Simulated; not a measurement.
# 3-layer 1T-ZrS2 (AB) in a perpendicular field, part 3 of 3

Aim: how the 3-layer 1T-ZrS2 (AB) screens a field along its normal, and what the field does to its bands. A positive field points along +c.

Plane-wave DFT, PBE-D3(BJ), built-in PAW.

So far, gap along the path (eV): step 3 (atoms held, field 0, start network) 0.899; step 6 (field 0.1 V/Å) 0.781; step 7 (field -0.1 V/Å) 0.804; step 8 (field 0.2 V/Å) 0.602; step 9 (field -0.2 V/Å) 0.626.

### 10. Atoms held, field 0.3 V/Å

input.yaml

```yaml
crystal:
  lattice:
    - [3.6431953444, 0.0, 0.0]
    - [-1.8215976722, 3.1550997192, 0.0]
    - [0.0, 0.0, 33.0585388752]
  atoms:
    - { symbol: S, position: [0.6666666667, 0.3333333333, 0.2722443371] }
    - { symbol: Zr, position: [0.0, 0.0, 0.3164248125] }
    - { symbol: S, position: [0.3333333333, 0.6666666667, 0.3604758412] }
    - { symbol: S, position: [0.0, 0.0, 0.4502968371] }
    - { symbol: Zr, position: [0.3333333333, 0.6666666667, 0.4943521248] }
    - { symbol: S, position: [0.6666666667, 0.3333333333, 0.5383675706] }
    - { symbol: S, position: [0.6666666667, 0.3333333333, 0.6395101641] }
    - { symbol: Zr, position: [0.0, 0.0, 0.6835470533] }
    - { symbol: S, position: [0.3333333333, 0.6666666667, 0.7277556629] }
kpoints:
  mp_grid: { grid: [18, 18, 1] }
  band_path:
    path: [[0, 0, 0], [0.5, 0, 0], [0.33333333, 0.33333333, 0], [0, 0, 0]]
    npoints: 16
hamiltonian:
  xc: pbe
  dispersion: d3bj
scf:
  occupations: { method: fermi_dirac, width: 0.02585 }
  convergence: { dr2_threshold: 1.0e-10 }
efield:
  axis: 3
  dipole_correction: true
  ramp_position: 0.96
  ramp_width: 0.08
  amplitude: 0.3
output:
  write_potential: true
  write_density: true
  volumetric_format: npy
```

Started as:

```bash
$ dft run input.yaml --threads 4 --pin off --max-ram 8192MiB --backend cpu --events-out ev --progress --plain --runs-dir out
```

Numbers of over 12 decimals in the logs are rounded to 6 here.

Output:

```text
[...]
Crystal: 9 atoms, lattice volume = 379.996 Å³
Basis set: ecut = 420 eV, 7335 PW (Γ)
Bands: 45, of which v1, the nominal top of the filled ones, is band 36 counted from 1 (35 counted from 0)
Symmetry: 6 space group operations
[...]
k-points: 37 of 324 (time reversal used)
[...]
k-point 0: bands = [... 32 lower, 0.7190, 0.7190, 1.0870, 1.0870, 2.1408, 2.1408, 2.4314, 2.4314, ... 5 higher]
  k-point 1: bands = [... 32 lower, 0.6203, 0.6555, 0.8576, 0.9866, 2.1859, 2.2610, 2.4771, 2.5522, ... 5 higher]
  k-point 2: bands = [... 32 lower, 0.3220, 0.3957, 0.7593, 0.7779, 2.2065, 2.5038, 2.5455, 2.8376, ... 5 higher]
  k-point 36: bands = [... 32 lower, -0.7342, -0.7002, -0.5069, -0.4609, 2.9042, 3.1795, 3.5402, 3.5999, ... 5 higher]
[key lines of the parts left out:]
SCF converged after 15 iterations
Free energy (F): -17980.618258 eV
Fermi energy:    1.279030 eV
Dipole field:    D = 0.133736 V/Å  (p = 0.280845 e·Å, saw-weighted, corrected)
```

Run time: 39 s. Hardware: 4 threads of Arm Neoverse V1, shared host; peak memory 1.1 GiB.

The dipole is 0.281 e·Å, and the gap 0.408 eV.

### 11. Single point, field -0.3 V/Å

Changes to input.yaml since step 10:

```diff
@@ -31,3 +31,3 @@
   ramp_width: 0.08
-  amplitude: 0.3
+  amplitude: -0.3
 output:
```

Output:

```text
[...]
Crystal: 9 atoms, lattice volume = 379.996 Å³
Basis set: ecut = 420 eV, 7335 PW (Γ)
Bands: 45, of which v1, the nominal top of the filled ones, is band 36 counted from 1 (35 counted from 0)
Symmetry: 6 space group operations
[...]
k-points: 37 of 324 (time reversal used)
[...]
k-point 0: bands = [... 32 lower, 0.7459, 0.7459, 1.0989, 1.0989, 2.1262, 2.1262, 2.4581, 2.4581, ... 5 higher]
  k-point 1: bands = [... 32 lower, 0.6455, 0.7114, 0.8791, 0.9992, 2.1711, 2.2468, 2.5026, 2.5782, ... 5 higher]
  k-point 2: bands = [... 32 lower, 0.3400, 0.4181, 0.7730, 0.8167, 2.1936, 2.5235, 2.5316, 2.8602, ... 5 higher]
  k-point 36: bands = [... 32 lower, -0.7736, -0.7052, -0.4978, -0.3595, 2.8887, 3.2147, 3.5418, 3.5732, ... 5 higher]
[key lines of the parts left out:]
SCF converged after 15 iterations
Free energy (F): -17980.618162 eV
Fermi energy:    1.299097 eV
Dipole field:    D = -0.133545 V/Å  (p = -0.280444 e·Å, saw-weighted, corrected)
```

Elapsed: 39 s, on 4 threads; peak memory 1.1 GiB; 2.6 min of CPU time.

The dipole is -0.280 e·Å, and the gap 0.426 eV.

### 12. Atoms held, field 0.4 V/Å

Changes to input.yaml since step 11:

```diff
@@ -29,5 +29,5 @@
   dipole_correction: true
-  ramp_position: 0.96
-  ramp_width: 0.08
-  amplitude: -0.3
+  ramp_position: 0.9319
+  ramp_width: 0.1361
+  amplitude: 0.4
 output:
```

Output:

```text
[...]
Crystal: 9 atoms, lattice volume = 379.996 Å³
Basis set: ecut = 420 eV, 7335 PW (Γ)
Bands: 45, of which v1, the nominal top of the filled ones, is band 36 counted from 1 (35 counted from 0)
Symmetry: 6 space group operations
[...]
k-points: 37 of 324 (time reversal used)
[...]
k-point 0: bands = [... 32 lower, 0.7125, 0.7125, 1.1864, 1.1864, 2.0395, 2.0395, 2.4265, 2.4265, ... 5 higher]
  k-point 1: bands = [... 32 lower, 0.6137, 0.7017, 0.9569, 1.0860, 2.0846, 2.1598, 2.4720, 2.5472, ... 5 higher]
  k-point 2: bands = [... 32 lower, 0.3888, 0.4179, 0.8341, 0.8588, 2.1059, 2.4444, 2.4981, 2.8324, ... 5 higher]
  k-point 36: bands = [... 32 lower, -0.7449, -0.5990, -0.4059, -0.4008, 2.8035, 3.1708, 3.5012, 3.5499, ... 5 higher]
[key lines of the parts left out:]
SCF converged after 16 iterations
Free energy (F): -17980.651055 eV
Fermi energy:    1.283755 eV
Dipole field:    D = 0.178779 V/Å  (p = 0.375435 e·Å, saw-weighted, corrected)
```

The job ended after 39 s (4 threads; peak memory 1.1 GiB; 2.5 min of CPU time).

The dipole is 0.375 e·Å, and the gap 0.220 eV.

### 13. Atoms held, field -0.4 V/Å

Changes to input.yaml since step 12:

```diff
@@ -31,3 +31,3 @@
   ramp_width: 0.1361
-  amplitude: 0.4
+  amplitude: -0.4
 output:
```

Output:

```text
[...]
Crystal: 9 atoms, lattice volume = 379.996 Å³
Basis set: ecut = 420 eV, 7335 PW (Γ)
Bands: 45, of which v1, the nominal top of the filled ones, is band 36 counted from 1 (35 counted from 0)
Symmetry: 6 space group operations
[...]
k-points: 37 of 324 (time reversal used)
[...]
k-point 0: bands = [... 32 lower, 0.7478, 0.7478, 1.1980, 1.1980, 2.0222, 2.0222, 2.4601, 2.4601, ... 5 higher]
  k-point 1: bands = [... 32 lower, 0.6476, 0.7682, 0.9764, 1.0982, 2.0670, 2.1427, 2.5044, 2.5802, ... 5 higher]
  k-point 2: bands = [... 32 lower, 0.4205, 0.4335, 0.8719, 0.8783, 2.0896, 2.4274, 2.5253, 2.8647, ... 5 higher]
  k-point 36: bands = [... 32 lower, -0.8110, -0.5938, -0.4454, -0.2732, 2.7846, 3.2168, 3.4823, 3.5004, ... 5 higher]
[key lines of the parts left out:]
SCF converged after 17 iterations
Free energy (F): -17980.650911 eV
Fermi energy:    1.299438 eV
Dipole field:    D = -0.178494 V/Å  (p = -0.374836 e·Å, saw-weighted, corrected)
```

Wall time 40 s (4 threads); peak memory 1.1 GiB; 2.7 min of CPU time.

The dipole is -0.375 e·Å, and the gap 0.229 eV.

### 14. Response, atoms held

This step: plane-wave DFT, PBE-D3(BJ), built-in PAW; response to a field along the normal, atoms held.

The dipoles give the slope, and the difference of two potentials shows where the field is screened.

Numbers from this step:

```yaml
equivalent_conductor_thickness_p_eps_0ae: 14.71 Å
distance_between_the_outer_atoms: 15.06 Å
```

Table of dipole of the cell by applied field:

```csv
applied field (V/Å),dipole of the cell (e·Å)
-0.400,-0.375
-0.300,-0.280
-0.200,-0.187
-0.100,-0.0933
-0.050,-0.0466
0.000,1.4e-4
0.050,0.0468
0.100,0.0936
0.200,0.187
0.300,0.281
0.400,0.375
```

Local field over the applied field, running mean. From the potentials at -0.05 and 0.05 V/Å; running mean over 2.8 Å. The local field over applied field by z:

```
z (Å)  local field over applied field
    5                           0.997
    6                           0.973
    7                           0.823
    8                           0.514
    9                           0.213
   10                          0.0684
   11                          0.0674
   12                           0.183
   13                           0.303
   14                           0.290
   15                           0.150
   16                          0.0524
   17                          0.0604
   18                           0.183
   19                           0.329
   20                           0.325
   21                           0.174
   22                          0.0602
   23                          0.0617
   24                           0.199
   25                           0.495
   26                           0.808
   27                           0.969
   28                           0.997
```

The induced electron density oscillates, so the rows of the table below give means over windows of 1 Å about each position, cut where the curve ends. Its maxima inside the range that stand out by 2 % of the span (Å: e/Å³ per V/Å): 8.1: 0.00381, 10.9: 5.3e-4, 14.1: 0.00276, 16.7: 4.1e-4, 17.8: -2.0e-4, 20.3: 0.00278, 23.1: 6.3e-4. Its minima: 10.0: -5.9e-4, 12.6: -0.00276, 15.9: -5.5e-4, 17.5: -3.7e-4, 18.7: -0.00279, 22.2: -4.4e-4, 25.0: -0.00380.

Electrons, planar mean, per unit field. Induced electron density against z; means over each step:

```csv
z (Å),induced electron density (e/Å³ per V/Å)
5,1.1e-5
6,1.2e-4
7,9.6e-4
8,0.00323
9,9.9e-4
10,-2.5e-4
11,2.4e-4
12,-9.9e-4
13,-0.00166
14,0.00207
15,6.2e-4
16,-1.7e-4
17,1.1e-4
18,-0.00106
19,-0.00171
20,0.00186
21,9.2e-4
22,-1.8e-4
23,2.1e-4
24,-8.8e-4
25,-0.00323
26,-0.00108
27,-1.4e-4
28,-1.3e-5
```

The smaller of the gaps on the path and on the k-mesh, counted as 0 under 0.03 eV. The gap by applied field:

```csv
applied field (V/Å),gap (eV)
-0.400,0.229
-0.300,0.426
-0.200,0.626
-0.100,0.804
-0.050,0.867
0.000,0.899
0.050,0.858
0.100,0.781
0.200,0.602
0.300,0.408
0.400,0.220
```

By hand: between -0.05 and 0.05 V/Å the dipole changes by 0.09341 e·Å, a slope of 0.9341 e·Å²/V. A perfect conductor of thickness t has p = ε₀AEt, so t = 180.95 × 0.9341 / 11.495 = 14.70 Å (e/ε₀ = 180.95 V·Å, A in Å²).

The induced dipole is that of a conductor 14.71 Å thick.

### 15. Summary of results

- gap without field: 0.899 eV
- ionisation energy, upper face: 6.38 eV
- electron affinity, upper face: 5.48 eV
- equivalent conductor thickness, atoms held: 14.7 Å

**Reading.** The induced dipole equals that of a perfect conductor 14.71 Å thick, while the outer atoms lie 15.06 Å apart; an out-of-plane ε follows only once a thickness t is chosen, by 1 − 1/ε = 14.71 Å / t. The gap goes from 0.90 eV to 0.23 eV at -0.4 V/Å. With the field reversed the gap is 0.22 eV at 0.4 V/Å. Semilocal functionals give gaps that are too small, and excitons are not included. Spin-orbit coupling is left out.

[Logs are printed without paths, hosts, clocks, repeated set-up lines and the standing remarks that a program may print on its own settings, such as how far it seeks lower states.]

[Hosts, paths, dates, database ids (printed as entryN), source tags and the programs' standing remarks are cut or masked in the printed files.]

[Maps of the electrostatic potential energy from the program leave out the sawtooth potential of an applied field or a dipole correction, so their vacuum need not be flat; planar profiles and work functions include it.]
